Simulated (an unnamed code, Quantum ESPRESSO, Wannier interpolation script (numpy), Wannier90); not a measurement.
# Do two codes agree on the Hall response of 1T MoBr2 monolayer?, part 2 of 2

The same cell of 1T MoBr2 monolayer goes through two programs. Which numbers are robust?

unnamed code, and Quantum ESPRESSO with Wannier90; PBE, plane waves, spinors with spin–orbit coupling; Wannier interpolation.

So far, Hall conductivity along the spin axis (e²/h): step 7 (sums over the zone) 0.331.

**8. SCF on spinors, Quantum ESPRESSO**

Level of this step: PBE plane-wave DFT on spinors with spin-orbit coupling, PseudoDojo norm-conserving fully relativistic potentials (Quantum ESPRESSO).

The second program starts from the same cell and the same pattern of moments (typed as fractions of the valence charge, somewhat larger).

Starting order: parallel moments, majority spin along (0.00, 0.00, 1.00).

The input, scf.in:

```
&control
  calculation = 'scf', prefix = 'w', outdir = './tmp', pseudo_dir = './pseudo'
/
&system
  ibrav = 0, nat = 3, ntyp = 2
  ecutwfc = 68
  occupations = 'smearing', smearing = 'fd', degauss = 0.003675
  nbnd = 39
  noncolin = .true., lspinorb = .true.
  starting_magnetization(1) = 0.214, angle1(1) = 0.0000, angle2(1) = 0.0000
/
&electrons
  conv_thr = 1e-09, mixing_beta = 0.4, mixing_mode = 'plain', electron_maxstep = 100
/
CELL_PARAMETERS angstrom
 3.71810271 0.00000000 -0.00000000
 -1.85905135 3.21997140 0.00000000
 -0.00000000 0.00000000 16.16000000
ATOMIC_SPECIES
 Mo 1.0 Mo.upf
 Br 1.0 Br.upf
ATOMIC_POSITIONS crystal
 Mo 0.00000000 -0.00000000 0.50000000
 Br 0.33333333 0.66666667 0.59545740
 Br 0.66666667 0.33333333 0.40454260
K_POINTS automatic
 7 7 1 0 0 0
```

Command:

```bash
> OMP_NUM_THREADS=1 mpirun -n 4 pw.x -nk 4 -in scf.in > scf.out
```

Log:

```text
[excerpt: banner, timings and solver notes left out]
Program PWSCF v.7.5 starts
     bravais-lattice index     =            0
     lattice parameter (alat)  =       7.0262  a.u.
     unit-cell volume          =    1305.6036 (a.u.)^3
     number of atoms/cell      =            3
     number of atomic types    =            2
     number of electrons       =        28.00
     number of Kohn-Sham states=           39
[...]
Called by *egterg:
     Called by h_psi:
     General routines
     Parallel routines
=------------------------------------------------------------------------------=
   JOB DONE.
=------------------------------------------------------------------------------=
=------------------------------------------------------------------------------=
   JOB DONE.
=------------------------------------------------------------------------------=
[key lines of the parts left out:]
total magnetization       =     0.00    -0.00     1.99 Bohr mag/cell
!    total energy              =    -203.49721440 Ry
the Fermi energy is     1.2669 ev
convergence has been achieved in  12 iterations
```

Read from the output:

```
Fermi energy           : 1.267 eV
magnetization          : 0, 0, 1.99 μB
absolute magnetization : 2.04 μB
```

The run ends ferromagnetic, in the typed pattern.

**9. Non-self-consistent run**

This interface needs every point of a uniform mesh, without symmetry, and many empty states for the outer window.

The input, nscf.in:

```
&control
  calculation = 'nscf', prefix = 'w', outdir = './tmp', pseudo_dir = './pseudo', verbosity = 'low'
/
&system
  ibrav = 0, nat = 3, ntyp = 2
  ecutwfc = 68
  occupations = 'smearing', smearing = 'fd', degauss = 0.003675
  nbnd = 102
  noncolin = .true., lspinorb = .true.
  starting_magnetization(1) = 0.214, angle1(1) = 0.0000, angle2(1) = 0.0000
  nosym = .true., noinv = .true.
/
&electrons
  conv_thr = 1e-09, mixing_beta = 0.4, mixing_mode = 'plain', electron_maxstep = 100, diago_full_acc = .true.
/
CELL_PARAMETERS angstrom
 3.71810271 0.00000000 -0.00000000
 -1.85905135 3.21997140 0.00000000
 -0.00000000 0.00000000 16.16000000
ATOMIC_SPECIES
 Mo 1.0 Mo.upf
 Br 1.0 Br.upf
ATOMIC_POSITIONS crystal
 Mo 0.00000000 -0.00000000 0.50000000
 Br 0.33333333 0.66666667 0.59545740
 Br 0.66666667 0.33333333 0.40454260
K_POINTS crystal
16
 0.0000000000 0.0000000000 0.0000000000 0.06250000
 0.0000000000 0.2500000000 0.0000000000 0.06250000
 0.0000000000 0.5000000000 0.0000000000 0.06250000
 ... (the rest of the uniform mesh)
```

Command:

```bash
> OMP_NUM_THREADS=1 mpirun -n 4 pw.x -nk 4 -in nscf.in > nscf.out
```

Log:

```text
[excerpt: banner, timings and solver notes left out]
[banner, memory and clock lines left out]
     bravais-lattice index     =            0
     lattice parameter (alat)  =       7.0262  a.u.
     unit-cell volume          =    1305.6036 (a.u.)^3
     number of atoms/cell      =            3
     number of atomic types    =            2
     number of electrons       =        28.00
     number of Kohn-Sham states=          102
     kinetic-energy cutoff     =      68.0000  Ry
     charge density cutoff     =     272.0000  Ry
[...]
11.9236  11.9922  12.1273  12.2078  12.5794  12.6574  13.0068  13.1706
    14.1556  14.2475  14.6333  14.7466  14.8776  14.9901  15.3507  15.4794
    15.6768  15.7927  15.8433  15.9387  16.4761  16.5074  16.6171  16.6552
    16.9377  17.0235  17.7343  17.9005  18.4294  18.5737  18.6265  18.7607
    18.9792  19.0155  19.1975  19.2215  19.7954  19.8720
     the Fermi energy is     1.4169 ev
     (compare with:     1.2669 eV, computed in scf)
     XML data file, pseudopotentials, collected wavefunctions
```

**10. The interface to Wannier90**

Overlaps between neighbouring points give spreads and the position operator; the spin matrices serve the spin current.

The input, pw2wan.in:

```
&inputpp
  outdir = './tmp', prefix = 'w', seedname = 'w'
  write_mmn = .true., write_amn = .true., write_spn = .true., spn_formatted = .true.
/
```

Command:

```bash
> OMP_NUM_THREADS=1 mpirun -n 4 pw2wannier90.x -in pw2wan.in > pw2wannier90.out
```

Log:

```text
[excerpt: banner, timings and solver notes left out]
[banner, memory and clock lines left out]
     Reading nscf_save data
     ./tmp/w.save/
     IMPORTANT: XC functional enforced from input :
     Exchange-correlation= PBE
                           (   1   4   3   4   0   0   0)
     Any further DFT definition will be discarded
     Please, verify this is what you really want
     Reading collected, re-writing distributed wavefunctions
      Spin CASE ( non-collinear )
  Wannier mode is: standalone
  -----------------
  *** Reading nnkp
  -----------------
[...]
0.000000    0.000000    2.173151  2  1  1    1.000000
[... cut ...]
  *** Compute  A projections
  Number of local k points =       16
  AMN calculated
  ---------------
  *** Compute  M
  ---------------
  Number of local k points =       16
  MMN calculated
  ------------------
  *** Compute  Spin
  ------------------
  Number of local k points =       16
  SPIN calculated
  *** Orbital terms are not computed
  *** SHC terms are not computed
  ----------------
  *** Write bands
  ----------------
  *** Plot info is not printed
  *** Parity info is not printed
  ------------
  *** Stop pp
  ------------
     Internal routines:
     Internal routines:
```

**11. Wannier90**

The subspace is chosen for smoothness across the zone with the frozen states kept; with no localisation steps the functions are the projections of the trial orbitals on that subspace.

The input, w.win:

```
num_wann = 28
num_bands = 94
exclude_bands = 1-8
dis_win_max = 18.63
dis_froz_max = 3.41
dis_num_iter = 100
dis_conv_tol = 1e-7
dis_mix_ratio = 0.8
num_iter = 0
conv_tol = 1e-6
conv_window = 4
num_print_cycles = 50
guiding_centres = true
spinors = true
spn_formatted = true
write_u_matrices = true
begin projections
f=0.000000,-0.000000,0.500000:s;d
f=0.333333,0.666667,0.595457:s;p
f=0.666667,0.333333,0.404543:s;p
end projections
begin unit_cell_cart
ang
 3.71810271 0.00000000 -0.00000000
 -1.85905135 3.21997140 0.00000000
 -0.00000000 0.00000000 16.16000000
end unit_cell_cart
begin atoms_frac
Mo 0.00000000 -0.00000000 0.50000000
Br 0.33333333 0.66666667 0.59545740
Br 0.66666667 0.33333333 0.40454260
end atoms_frac
mp_grid = 4 4 1
begin kpoints
 0.0000000000 0.0000000000 0.0000000000
 0.0000000000 0.2500000000 0.0000000000
 0.0000000000 0.5000000000 0.0000000000
 ... (the rest of the uniform mesh)
end kpoints
```

Command:

```bash
> OMP_NUM_THREADS=1 mpirun -n 4 wannier90.x w > wannier90.out
```

Log:

```text
[excerpt: banners, tables of k-points and intermediate centres left out]
                                    SYSTEM
                                    ------
                              Lattice Vectors (Ang)
                    a_1     3.718103   0.000000  -0.000000
                    a_2    -1.859051   3.219971   0.000000
                    a_3    -0.000000   0.000000  16.160000
                   Unit Cell Volume:     193.47050  (Ang^3)
                        Reciprocal-Space Vectors (Ang^-1)
                    b_1     1.689890   0.975659   0.000000
[...]
 All done: wannier90 exiting
```

Read from the output:

```
gauge-invariant spread : 34.43 Å²
diagonal spread        : 0.01900 Å²
off-diagonal spread    : 8.647 Å²
total spread           : 43.09 Å²
```

Interpolated by postw90 (geninterp) along a path through the zone, the model misses the run's bands near the Fermi energy by 17 meV r.m.s. (76 meV at most).

**12. Berry-phase sums**

The same sums are made on Wannier90's model.

A script takes Wannier90's subspace and gauge as they are, with no iterations of its own, and reads the exact spin matrices. Pairs of states closer than 0.02 eV are damped in the spin and orbital sums (the key broadening serves the optics alone). Meshes are rounded to multiples of the Wannier mesh, and the results are averaged over the point group, which imposes its zeros and equalities. The cell holds 16.2 Å along the normal, vacuum included. Logs give S/cm of that cell; tables and results give the sheet's conductance, and components with a current or field along the normal have no meaning. The axis is that of the majority spin, which the programs print as a positive magnetization.

The input, berry.in:

```
seed = w
model = wannier90
reduce_mesh = true
fermi_energy = 1.26688
temperature = 100
threads = 4
electrons = 20
moments = -0.000 -0.000 1.537  0.000 -0.000 0.016  0.000 -0.000 0.016
meshes = 52 52 1  108 108 1  164 164 1
outer_window = -16.41 18.63
frozen_window = -16.41 3.41
broadening = 0.1
plane = -0.5 -0.5 -0.0  1 0 0  0 1 0
plane_points = 61
node_window = 0.2
node_mesh = 14
```

Command:

```bash
> python berry.py berry.in
```

Log:

```text
Wannier interpolation of Berry-phase quantities

 bands 94, functions 28, k-points 16 (4 4 1), neighbours 8
 states in the outer window: 78 to 93; frozen: 25 to 27
 subspace: Omega_I = 34.4274 A^2 [...]; least singular value of the projections 2.27e-01; [...]; share on the trial orbitals 0.9692
 total spread 43.0939 A^2
   n      centre (A)                     spread (A^2)
   1    0.0000    0.0000    8.0800     3.1725
   2    0.0000    0.0000    8.0800     2.8900
   3    0.0000    0.0000    8.0800     1.3474
   4    0.0000    0.0000    8.0800     1.5726
   5    0.0000    0.0000    8.0800     1.4013
   6    0.0000    0.0000    8.0800     1.5145
[...]
sums are averaged over 12 operations of the point group (6 with time reversal)
 Fermi level of the model for 20 electrons at 100 K: 1.2763 eV (+9 meV from the typed one)
 model ready after 1 s

 anomalous Hall conductivity at the Fermi level (S/cm)
   mesh            T = 0: yz          zx          xy    |  T: yz          zx          xy       seconds   points summed
   52   52    1          0.0         0.0        66.8  |         0.0         0.0        71.7       0.9      2704
  108  108    1          0.0         0.0        74.6  |         0.0         0.0        73.4       0.4      1200
  164  164    1          0.0         0.0        67.2  |         0.0         0.0        72.3       0.9      2576
 mesh 52 52 1: spin Hall z:xy x:yz y:zx      29.5      -2.3      -1.8; orbital    -536.6    -109.4     471.9; Nernst   0.000   0.000   0.292
 mesh 108 108 1: spin Hall z:xy x:yz y:zx      30.2      -2.3      -1.8; orbital    -543.0    -109.4     480.2; Nernst   0.000   0.000   0.307
 mesh 164 164 1: spin Hall z:xy x:yz y:zx      29.7      -2.3      -1.8; orbital    -537.8    -109.3     474.7; Nernst   0.000   0.000   0.298
 largest part removed by the averaging on the shifted mesh 52 52 1 (noise of model and mesh): ahc 0, shc 0, ohc 4

 at the Fermi level, T = 100 K: states below 20.000, density of states 1.035 /eV a cell
 anomalous Nernst conductivity yz zx xy (A/(m K)):     0.000     0.000     0.298
 plasma energies xx yy zz (eV):    1.947    1.947    0.000
 spin moment of the model (muB):    0.000    0.000    1.994
 orbital moment about the atoms (muB):   0.0000   0.0000   0.0110
 spin Hall conductivity ((hbar/e) S/cm); rows current, columns field
   x        -1.1        0.0        0.0
             0.0        1.1       -2.3
             0.0        1.8        0.0
   y         0.0        1.1        2.3
             1.1        0.0        0.0
            -1.8        0.0        0.0
   z         0.0       29.7        0.0
           -29.7        0.0        0.0
             0.0        0.0        0.0
 orbital (atom-centred) Hall conductivity ((hbar/e) S/cm); rows current, columns field
   x      -135.9        0.0        0.0
             0.0      135.9     -109.3
             0.0     -474.7        0.0
   y         0.0      135.9      109.3
           135.9        0.0        0.0
           474.7        0.0        0.0
   z         0.0     -537.8        0.0
           537.8        0.0        0.0
             0.0        0.0        0.0
[...]
curvature map on 61 x 61 points: largest |Omega| x y z (A^2)        0.5        0.4      100.1

 touching points of neighbouring bands within 0.2 eV: 0 found (0 s; the search isn't exhaustive)
    k (fractional)              lower band  E-EF (eV)  Chern number

 done after 4 s
```

Wall time 4.6 s (4 threads); peak memory 0.16 GiB.

The model follows the run's bands within 1.5 eV of the Fermi energy to 17 meV r.m.s. and 76 meV at worst, inside the 50 and 400 meV that were set as limits.

On the meshes from coarse to fine the Hall conductance at 100 K reads 0.299, 0.306 and 0.302 e²/h. The last step changes it by about 1 %, so at the Fermi energy the sum has settled for this model.

On the meshes from coarse to fine the spin Hall component z:xy at 100 K reads 0.123, 0.126 and 0.124 (hbar/e) e²/h. The value is small, and the last step changes it by about 0.002.

**13. The two chains compared**

Potentials: norm-conserving in the unnamed code, norm-conserving in Quantum ESPRESSO (the same PseudoDojo files). Cutoffs 870 and 925.2 eV, self-consistent meshes 7×7×1 and 7×7×1, smearing 0.05 and 0.05 eV.

```csv
quantity,unnamed code,Quantum ESPRESSO
"Hall conductivity, xy (e²/h)",0.331,0.302
"Nernst conductivity, xy (nA/K)",0.458,0.481
spin Hall conductivity ((hbar/e) e²/h),0.144,0.124
"miss along the path near the Fermi energy, r.m.s. (eV)",0.01720,0.0174
```

The runs together. The anomalous Hall conductivity by shift of the Fermi energy, zero at the neutral filling:

```csv
shift of the Fermi energy (eV),unnamed code (e²/h),Quantum ESPRESSO (e²/h)
-1.50,-0.907,-0.698
-1.35,-0.018,-0.024
-1.20,0.07,0.068
-1.05,-0.029,-0.033
-0.95,0.022,0.01
-0.80,0.413,0.521
-0.65,0.67,0.647
-0.50,0.307,0.277
-0.35,-0.019,-0.014
-0.20,0.159,0.141
-0.05,0.703,0.692
0.00,0.331,0.302
0.05,0.149,0.121
0.20,-0.085,-0.101
0.35,-0.216,-0.216
0.50,-0.143,-0.083
0.65,-0.677,-0.646
0.80,-1.02,-0.842
0.95,-0.782,-0.8
1.05,-0.66,-0.825
1.20,-0.091,-0.099
1.35,0.387,0.435
1.50,0.399,0.457
```

**14. By hand**

The log gives 72.3 S/cm for a cell 16.16 Å high. A sheet's conductance is that value times the height: 72.3 S/cm × 16.16×10⁻⁸ cm = 1.169×10⁻⁵ S. One quantum is e²/h = 3.874×10⁻⁵ S, so the sheet carries 0.302 e²/h, whatever the vacuum.

**15. Outcome**

```yaml
hall_conductivity_xy_dft: 0.331 e²/h
hall_conductivity_xy_quantum_espresso: 0.302 e²/h
spin_hall_conductivity_dft: 0.144 (hbar/e) e²/h
spin_hall_conductivity_quantum_espresso: 0.124 (hbar/e) e²/h
```

What this shows: The Hall conductivities, 0.331 and 0.302, differ by 8.8 % of the larger. The spin Hall conductivities, 0.144 and 0.124, differ by 14 % of the larger. A shift of the Fermi energy by ±0.1 eV moves the largest component of the unnamed-code model between 0.04 and 1.25 e²/h, so doping, disorder or another functional can change it much. Over the scan the two curves (xy) lie furthest apart at a shift of 1.45 eV (-0.431 against -0.001), which is 31 % of the larger curve's peak; it is a single point of the scan and may be an artefact of the mesh. Both models are summed by one script on like meshes, so this tests the states and the Wannier functions, not the sum. The spin operators differ too: projected for the unnamed code, exact for Quantum ESPRESSO. The self-consistent runs give net moments of 1.99 and 1.99 μB a cell. In the results only the spin Hall component with the spin along the moments is given; where spin–orbit splittings are small, it also hangs on the damping of close pairs (0.02 eV here). Only the intrinsic part is computed; wherever there are carriers, scattering adds side-jump and skew parts of either sign. The typed magnetic state was kept; it was not shown to be the lowest, and a real sample may order otherwise. Without a Hubbard U, semilocal functionals describe the d shells of such compounds poorly.

[Logs and program files are shortened in this print: banners, set-up blocks, solver, clock and traceback lines can be left out without a mark of their own.]

[Logs are printed without paths, hosts, clocks, repeated set-up lines and the standing remarks that a program may print on its own settings, such as how far it seeks lower states.]

[Hosts, paths, dates, database ids (printed as entryN), source tags and the programs' standing remarks are cut or masked in the printed files.]

[Where a cell is said to come from a database of computed structures, the database is the Materials Project.]

[Lattice constants of own cells that a recipe calls measured were typed without a cited source.]
